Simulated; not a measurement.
## What other settings do to the phonons of Ir(100) slab, 3 layers

Wanted: the effect of changed and faulty phonon settings on Ir(100) slab, 3 layers.

Program: an electronic-structure code. Level of theory: DFT LDA, scalar-relativistic, plane waves, PAW; PAW set soft_1. Results are calculated unless marked as measured.

## Step 1: The starting structure

The cell holds 3 atoms: 3 Ir. Its edges and angles: a = 2.633 Å, b = 2.633 Å, c = 31.480 Å, α = 90.0°, β = 90.0°, γ = 90.0°. It derives from Ir. Vacuum lies along c.

## Step 2: Linear response at the zone centre

The cell comes from relaxations at this level that are not shown. The zone centre comes first: it holds the modes that light can see, as far as symmetry allows. No field response is asked, since the mesh shows no gap.

input.yaml

```yaml
crystal:
  lattice:
    - [1.8619228405, 1.8619228405, 0.0]
    - [-1.8619228405, 1.8619228405, 0.0]
    - [0.0, 0.0, 31.47998304]
  atoms:
    - { symbol: Ir, position: [0.0, 0.0, 0.2081712661] }
    - { symbol: Ir, position: [0.5, 0.5, 0.2674715545] }
    - { symbol: Ir, position: [0.0, 0.0, 0.3267718429] }
  periodic: [true, true, false]
kpoints:
  mp_grid: { grid: [16, 16, 1] }
hamiltonian:
  xc: lda
  pseudopotentials: { kind: paw, paw: { folder: soft_1 }, xc_functional: pbe }
scf:
  occupations: { method: methfessel_paxton, width: 0.2 }
output:
  eigenvalues: true
phonons:
  method: dfpt
```

On the command line:

```bash
$ dft run input.yaml --threads 4 --pin off --max-ram 16384MiB --backend cpu --events-out ev --progress --plain --runs-dir out
```

Numbers of over 12 decimals in the logs are rounded to 6 here.

The program printed:

```text
Warning: crystal.symmetry: narrowed to the stabiliser of the run's FFT grids — unitary ops 16 → 8. A phonons.method: dfpt run fills in the rows of the dynamical matrix that it does not solve by its symmetry operations, which is exact only for operations that map its FFT grids onto themselves: filled in by any other, the frequencies could depend on the order in which like atoms are typed, or, by more than the grids' own error, on where the crystal sits among the grids' points. Excluded: 8 operations. The run can therefore solve more perturbations, solve them on more k-points, or both, and cost more. [rest of the remark cut]
Engine: dft, aarch64-unknown-linux-gnu
Pseudopotentials: kind: paw
Pseudopotential: Ir, paw, valence charge 17, recommended cutoff 420 eV (normal), soft_1/Ir.paw
Functional definition: SPW92
  exchange = slater_x
  correlation = pw_c
Crystal: 3 atoms, lattice volume = 218.267 Å³
Basis set: ecut = 420 eV, 4293 PW (Γ), exchange–correlation on 36×36×432 points (8 copies of the dense FFT grid, shifted against one another)
Bands: 31, of which v1, the nominal top of the filled ones, is band 26 counted from 1 (25 counted from 0)
Symmetry: 16 space group operations
k-points: 73 of 256 (irreducible under 2 space group operations, time reversal used)
Non-local potential: Ir, projectors of the file, l = 0: 3, l = 1: 2, l = 2: 2, l = 3: 1
PAW form: soft (Blöchl's): semilocal exchange-correlation on the pseudo side does not see the compensation charge
PAW frozen core: Ir, regenerated for the run's functional, and the local potential with it (the file was generated under x = pbe(κ = 0.804, μ = 0.219515), c = pbe(β = 0.066725))
PAW one-centre angular grid: Ir, 590 points (default); XC on 64 Gauss nodes
Initial density: superposition of atomic densities (neutral atoms: chi_scale 0, normalization atom)
Initial wavefunctions: pseudopotential atomic-orbital guess
Functional: x = slater, c = lda
SCF iter   1: F=—  HF=-34991.117395 eV  |F-HF|=—  |Δ(HF+E_count)|=         —  Δρ=2.10e-2  dr2=1.96e0  ethr=3.10e-3  ⟨swp⟩=14.6  Hψ=18722  notcnv=0
preconditioner: auto → LDOS  [metal: Δε(μ)=0.015 eV  Ē_g=6.776 eV  σ=0.200 eV  W_gap=0.06  n_scr=20 (ndim 8)  ℏωp=13.1 eV  f_vac=0.748  D(μ)=3.44/eV (n_scr^D=16)  β→1.0]
SCF iter   2: F=—  HF=-34991.308883 eV  |F-HF|=—  |Δ(HF+E_count)|=   1.91e-1  S|Δr|=    0.00e0  Δρ=2.52e-2  dr2=2.71e0  ethr=3.10e-3  ⟨swp⟩=4.4  Hψ=7599  notcnv=0  defer=20
SCF iter   3: F=—  HF=-34990.599507 eV  |F-HF|=—  |Δ(HF+E_count)|=   7.09e-1  S|Δr|=    0.00e0  Δρ=5.30e-3  dr2=6.29e-2  ethr=3.10e-3  ⟨swp⟩=3.1  Hψ=5269  notcnv=0  defer=20
SCF iter   4: F=—  HF=-34990.607329 eV  |F-HF|=—  |Δ(HF+E_count)|=   7.82e-3  S|Δr|=    0.00e0  Δρ=3.26e-3  dr2=1.77e-2  ethr=1.23e-4  ⟨swp⟩=3.4  Hψ=5887  notcnv=0  defer=20
SCF iter   5: F=—  HF=-34990.601510 eV  |F-HF|=—  |Δ(HF+E_count)|=   5.82e-3  S|Δr|=    0.00e0  Δρ=1.13e-3  dr2=2.05e-3  ethr=3.48e-5  ⟨swp⟩=4.1  Hψ=5818  notcnv=0  defer=20
SCF iter   6: F=—  HF=-34990.600999 eV  |F-HF|=—  |Δ(HF+E_count)|=   5.11e-4  S|Δr|=    0.00e0  Δρ=5.41e-4  dr2=4.56e-4  ethr=4.02e-6  ⟨swp⟩=3.2  Hψ=5262  notcnv=0  defer=20
SCF iter   7: F=—  HF=-34990.600887 eV  |F-HF|=—  |Δ(HF+E_count)|=   1.12e-4  S|Δr|=    0.00e0  Δρ=3.12e-4  dr2=1.33e-4  ethr=8.94e-7  ⟨swp⟩=3.0  Hψ=3827  notcnv=0  defer=20
SCF iter   8: F=—  HF=-34990.600841 eV  |F-HF|=—  |Δ(HF+E_count)|=   4.59e-5  S|Δr|=    0.00e0  Δρ=4.41e-5  dr2=3.95e-6  ethr=2.62e-7  ⟨swp⟩=3.1  Hψ=5149  notcnv=0  defer=20
SCF iter   9: F=—  HF=-34990.601038 eV  |F-HF|=—  |Δ(HF+E_count)|=   1.97e-4  S|Δr|=    0.00e0  Δρ=6.68e-6  dr2=1.10e-7  ethr=7.74e-9  ⟨swp⟩=4.5  Hψ=6344  notcnv=0  defer=20
SCF iter  10: F=—  HF=-34990.601038 eV  |F-HF|=—  |Δ(HF+E_count)|=   9.66e-8  S|Δr|=    0.00e0  Δρ=1.25e-6  dr2=2.53e-9  ethr=2.15e-10  ⟨swp⟩=4.3  Hψ=6032  notcnv=0  defer=20
SCF iter  11: F=—  HF=-34990.601038 eV  |F-HF|=—  |Δ(HF+E_count)|=   9.53e-9  S|Δr|=    0.00e0  Δρ=4.24e-7  dr2=3.65e-10  ethr=4.96e-12  ⟨swp⟩=4.0  Hψ=5935  notcnv=0  defer=20
SCF iter  12: F=—  HF=-34990.601038 eV  |F-HF|=—  |Δ(HF+E_count)|=   2.62e-9  S|Δr|=    0.00e0  Δρ=1.15e-7  dr2=3.27e-11  ethr=1.00e-12  ⟨swp⟩=3.2  Hψ=5008  notcnv=0  defer=20
SCF iter  13: F=-34990.601038 eV  HF=-34990.601038 eV  |F-HF|=6.55e-11  |Δ(HF+E_count)|=   1.22e-9  S|Δr|=    0.00e0  Δρ=1.61e-8  dr2=4.79e-13  ethr=1.00e-12  ⟨swp⟩=19.9  Hψ=19925  notcnv=0
SCF 1 converged in 13 iterations: F = -34990.601038 eV  dr2 = 4.79e-13
  greatest PAW one-centre occupation: 1.000 electrons in one spin orbital (limit 2), on the Ir atom at site 1 (counted from 0), in its partial waves of l = 0
DFPT response loops at Γ: preconditioner auto → none (partly filled bands, converged f_vac=0.751); β = 0.50; Broyden in place of MSR1
SCF converged after 13 iterations
Stability not checked: this state was not tested for a lower state beside it, because cold or Methfessel-Paxton smearing, or corrected tetrahedra, fill the levels in a way that the test cannot read (fill_not_monotonic; see scf.lower_state_search)
Free energy (F): -34990.601038 eV
Harris-Foulkes:  -34990.601038 eV  (|F-HF|=6.55e-11)
Internal energy: -34990.601001 eV  (E = F + TS)
E sigma→0 (E₀):  -34990.601029 eV
Entropy (-TS):   -0.000038 eV (-0.013 meV/atom)
Fermi energy:    -5.803396 eV
Step filling:    the computed levels leave a gap of 0.0146 eV = 0.1 smearing widths at the electron count; against every level under it full and every level over it empty, smearing changes F+E_penalty+E_count by +1.323 meV and its σ→0 estimate by +1.332 meV
--- Per-component energies (eV) ---
  E_band       = -1842.199436
  E_kinetic    = 1623.945633
  E_local      = -208690.409630  (includes V_loc(G=0)·N_el)
  E_nonlocal   = 592.904060
  E_hartree    = 103130.320048
  E_xc         = -686.034243
  E_vxc        = -768.199420  (∫ρ·V_xc dr)
  E_paw        = -26983.361820  (= ΣΔE_a)
  E_vpaw       = -861.081231  (= ΣTr[D̂ρ^β])
  E_aug_tail   = 0.000996  (compensation charges beyond the density's cutoff)
  E_ewald      = 96020.798907
  E_core_change = 1.235049  (= ΣΔE_core)
  E_smearing   = -0.000038  (= −TS)
  E_closure    = 0.000000  (closes the sum)
  Σ components = -34990.601038   (vs F -34990.601038, Δ=0.00e0)
--- Band table (eV; the first three rows and the last of 73) ---
  k-point 0: bands = [... 22 lower, -6.6321, -6.6321, -6.5380, -6.4025, -5.0273, -4.5222, -4.5222, -4.4682, ... 1 higher]
  k-point 1: bands = [... 22 lower, -7.2323, -6.9318, -6.1989, -5.8489, -5.4441, -5.2329, -4.5760, -4.4158, ... 1 higher]
  k-point 2: bands = [... 22 lower, -7.3869, -7.3101, -6.2957, -6.0455, -5.6159, -5.1100, -4.8267, -4.3056, ... 1 higher]
  k-point 72: bands = [... 22 lower, -5.6794, -5.1542, -3.9312, -3.1144, -3.1106, -1.5350, -1.5350, 2.9295, ... 1 higher]
--- Phonons (Γ-DFPT): 6 representative perturbations + reference, on 73 of 256 k-points (Σ response iterations 35) ---
  ASR residual: 3.573e-4 → 0.000e0 eV/Å²; symmetrization residual: 9.560e-5 eV/Å²
  The last average, over the group as it would stand without the narrowing to the FFT grids, took up to 1.184e-5 eV/Å² of the zone centre's force constants
  ASR residual per site (eV/Å²): 1.49e-4 3.57e-4 1.73e-4
  Γ frequencies (cm⁻¹): 0.00 0.00 0.00 96.84 96.84 146.82 165.97 165.97 202.11
  non-analytic LO–TO correction: not included (Born effective charges unavailable; polar crystals: no LO–TO splitting at Γ)
```

It took 2 min on 4 threads of Arm Neoverse V1, shared host; peak memory 1.4 GiB.

This step gave:

```yaml
gap_on_the_k_mesh: 0 eV
sum_rule_residual_before_enforcement: 3.57e-4 eV/Å²
point_group: 4/mmm
area_per_atom: 2.311 Å²
highest_optical_mode_at_the_zone_centre_no_lo_to_term: 202.1 cm⁻¹
lowest_optical_zone_centre_mode: 96.84 cm⁻¹
```

Patterns of degenerate modes are one choice out of their space. Modes at Γ:

| mode | frequency (cm⁻¹) | symmetry |
| --- | --- | --- |
| 1 | 0.0 | acoustic |
| 2 | 0.0 | acoustic |
| 3 | 0.0 | acoustic |
| 4 | 96.8 | Eg |
| 5 | 96.8 | Eg |
| 6 | 146.8 | A1g |
| 7 | 166.0 | Eu |
| 8 | 166.0 | Eu |
| 9 | 202.1 | A2u |

Displacements in mode 5 (96.8 cm⁻¹), the largest set to 1:
```
Ir1  1.00  0.00  0.00
Ir2  0.00  0.00  0.00
Ir3 -1.00  0.00  0.00
```

Displacements in mode 6 (146.8 cm⁻¹), the largest set to 1:
```
Ir1  0.00  0.00 -1.00
Ir2  0.00  0.00  0.00
Ir3  0.00  0.00  1.00
```

Before it was imposed, the acoustic sum rule was missed by 3.6e-4 eV/Å². Small misses are needed for a sound result but don't prove that mesh and cutoff are converged. The lowest optical mode is real, 96.8 cm⁻¹.

## Step 3: Phonons on a q mesh

Stability and thermal properties need the whole zone. Linear response on a 4×4×1 q mesh gives force constants as far as a supercell of that size would.

Changes to input.yaml since step 2:

```diff
@@ -21 +21,6 @@
   method: dfpt
+  qmesh: [4, 4, 1]
+  temperatures: { t_max: 1000, t_step: 50 }
+  qpath:
+    path: [[0.0, 0.0, 0.0], [0.0, 0.5, 0.0], [0.5, 0.5, 0.0], [0.0, 0.0, 0.0]]
+    npoints: 10
```

The program printed:

```text
[...]
Crystal: 3 atoms, lattice volume = 218.267 Å³
Basis set: ecut = 420 eV, 4293 PW (Γ), exchange–correlation on 36×36×432 points (8 copies of the dense FFT grid, shifted against one another)
Bands: 31, of which v1, the nominal top of the filled ones, is band 26 counted from 1 (25 counted from 0)
Symmetry: 16 space group operations
k-points: 45 of 256 (irreducible under 8 space group operations)
[...]
SCF iter   1: F=—  HF=-34991.117492 eV  |F-HF|=—  |Δ(HF+E_count)|=         —  Δρ=2.10e-2  dr2=1.96e0  ethr=3.10e-3  ⟨swp⟩=14.8  Hψ=11491  notcnv=0
[...]
SCF iter  13: F=-34990.601038 eV  HF=-34990.601038 eV  |F-HF|=8.73e-11  |Δ(HF+E_count)|=   1.53e-9  S|Δr|=    0.00e0  Δρ=3.33e-8  dr2=1.52e-12  ethr=1.00e-12  ⟨swp⟩=19.4  Hψ=11995  notcnv=0
SCF 1 converged in 13 iterations: F = -34990.601038 eV  dr2 = 1.52e-12
[...]
phonons: the bands overlap, so this run is a metal and interpolates without the dipole-dipole term. If the crystal is really an insulator or semiconductor, its LO-TO splitting is missing
NSCF: frozen V_eff on 45 k-points
[...]
DFPT response loops at q = (0, 0, 0) (fractional): preconditioner auto → none (partly filled bands, converged f_vac=0.751); β = 0.50; Broyden in place of MSR1
[...]
SCF converged after 13 iterations
[...]
Free energy (F): -34990.601038 eV
[...]
Internal energy: -34990.601001 eV  (E = F + TS)
E sigma→0 (E₀):  -34990.601029 eV
Entropy (-TS):   -0.000038 eV (-0.013 meV/atom)
Fermi energy:    -5.803396 eV
[...]
--- Band table (eV; the first three rows and the last of 45) ---
  k-point 0: bands = [... 22 lower, -6.6321, -6.6321, -6.5380, -6.4025, -5.0273, -4.5222, -4.5222, -4.4682, ... 1 higher]
  k-point 1: bands = [... 22 lower, -7.2323, -6.9318, -6.1989, -5.8489, -5.4441, -5.2329, -4.5760, -4.4158, ... 1 higher]
  k-point 2: bands = [... 22 lower, -7.3869, -7.3101, -6.2957, -6.0455, -5.6159, -5.1100, -4.8267, -4.3056, ... 1 higher]
  k-point 44: bands = [... 22 lower, -5.6794, -5.1542, -3.9312, -3.1144, -3.1106, -1.5350, -1.5350, 2.9295, ... 1 higher]
--- Phonons (Γ-DFPT): 6 representative perturbations + reference (Σ response iterations 31) ---
  ASR residual: 3.769e-4 → 0.000e0 eV/Å²; symmetrization residual: 4.350e-5 eV/Å²
[...]
ASR residual per site (eV/Å²): 1.85e-4 3.77e-4 2.01e-4
  Γ frequencies (cm⁻¹): 0.00 0.00 0.00 96.84 96.84 146.82 165.97 165.97 202.11
--- Phonons (arbitrary-q DFPT): 6 irreducible q on the 4×4×1 mesh ---
  q = [0.0000, 0.0000, 0.0000] (star 1, of the zone-centre solve; hermiticity 4.52e-6, symmetrization 4.01e-13, taken by the last average 4.07e-7): -0.00 0.00 0.00 96.84 96.84 146.82 165.97 165.97 202.11
  q = [0.0000, 0.2500, 0.0000] (star 4, 6 solved perturbations in 1200 linear systems a pass and spin channel, the states on 256 of 256 k-point pairs; hermiticity 1.91e-6, symmetrization 4.35e-9, taken by the last average 7.56e-7): 60.30 77.47 106.26 113.65 137.52 145.89 150.78 203.68 204.50
[...]
q = [0.2500, 0.2500, 0.0000] (star 4, 9 solved perturbations on 136 of 256 k-point pairs; hermiticity 4.16e-6, symmetrization 3.19e-9, taken by the last average 8.13e-7): 93.43 110.64 127.75 135.51 145.00 146.06 182.99 197.41 201.49
[...]
sum rule: each row above includes the acoustic sum rule's correction from the zone centre's row sums; it moved no ω² by more than (0.73 cm⁻¹)²
  mesh force constants: q→R imaginary residual 2.09e-18; ASR residual 3.769e-4 → 0.000e0 eV/Å²; symmetrization residual 5.329e-15 eV/Å²
  interpolated dispersion: 31 rows × 9 modes
  density of states and harmonic sums: on the 24×24×1 q-mesh, interpolated from the force constants of a 4×4×1 supercell (no non-analytic term)
  largest difference from the sums on the solved wave vectors: F 4.99e-2 eV, S 6.44e-5 and C_V 1.45e-5 eV/K
  zero-point energy: 0.082270 eV/cell   skipped modes (ω ≤ 0): 5, of them read as no rigid motion or as one in doubt: 2 (1.389e-2 modes/cell left out, lowest -4.28 cm⁻¹)   left out of the sums: 2.12e-3 of the cell's modes: C_V's classical limit lies that fraction below 3 k_B per atom; for a crystal, a wire or a layer, F and S can be off by more, and a phonons.interpolated_qmesh denser along its periods is the remedy for the sampling
```

It took 21 min on 4 threads; peak memory 3.3 GiB.

This step gave:

* sum-rule residual before enforcement: 3.77e-4 eV/Å²
* lowest frequency on the path: -4.073 cm⁻¹
* highest frequency on the path or at a solved wavevector: 234.3 cm⁻¹
* lowest mode on the q mesh (acoustic modes at Γ apart): 60.3 cm⁻¹

Frequencies (cm⁻¹) solved at each irreducible wavevector; negative means imaginary. Frequencies by wavevector, by row:

| q in reciprocal lattice units | star | mode 1 | mode 2 | mode 3 | mode 4 | mode 5 | mode 6 | mode 7 | mode 8 | mode 9 |
| --- | --- | --- | --- | --- | --- | --- | --- | --- | --- | --- |
| 0 0 0 | 1 | 0 | 0 | 0 | 96.8 | 96.8 | 146.8 | 166 | 166 | 202.1 |
| 0 0.25 0 | 4 | 60.3 | 77.5 | 106.3 | 113.7 | 137.5 | 145.9 | 150.8 | 203.7 | 204.5 |
| 0 -0.5 0 | 2 | 97.2 | 109.6 | 119.8 | 125.3 | 140.7 | 151.6 | 171 | 211.4 | 234.3 |
| 0.25 0.25 0 | 4 | 93.4 | 110.6 | 127.8 | 135.5 | 145 | 146.1 | 183 | 197.4 | 201.5 |
| 0.25 -0.5 0 | 4 | 128.6 | 130.1 | 133.8 | 138.8 | 148.6 | 158 | 197.7 | 200.8 | 221.9 |
| -0.5 -0.5 0 | 1 | 150.2 | 152.6 | 162.3 | 162.3 | 167 | 167 | 187.4 | 217.4 | 217.4 |

Symmetry leaves 6 wavevectors to solve. The lowest mode among them, the acoustic zeros apart, lies at q = (0, 0.25, 0) and is real, 60.3 cm⁻¹.

(Part 1 of 2 ends here.)

[Logs are printed without paths, hosts, clocks, repeated set-up lines and the standing remarks that a program may print on its own settings, such as how far it seeks lower states.]

[Hosts, paths, dates, database ids (printed as entryN), source tags and the programs' standing remarks are cut or masked in the printed files.]
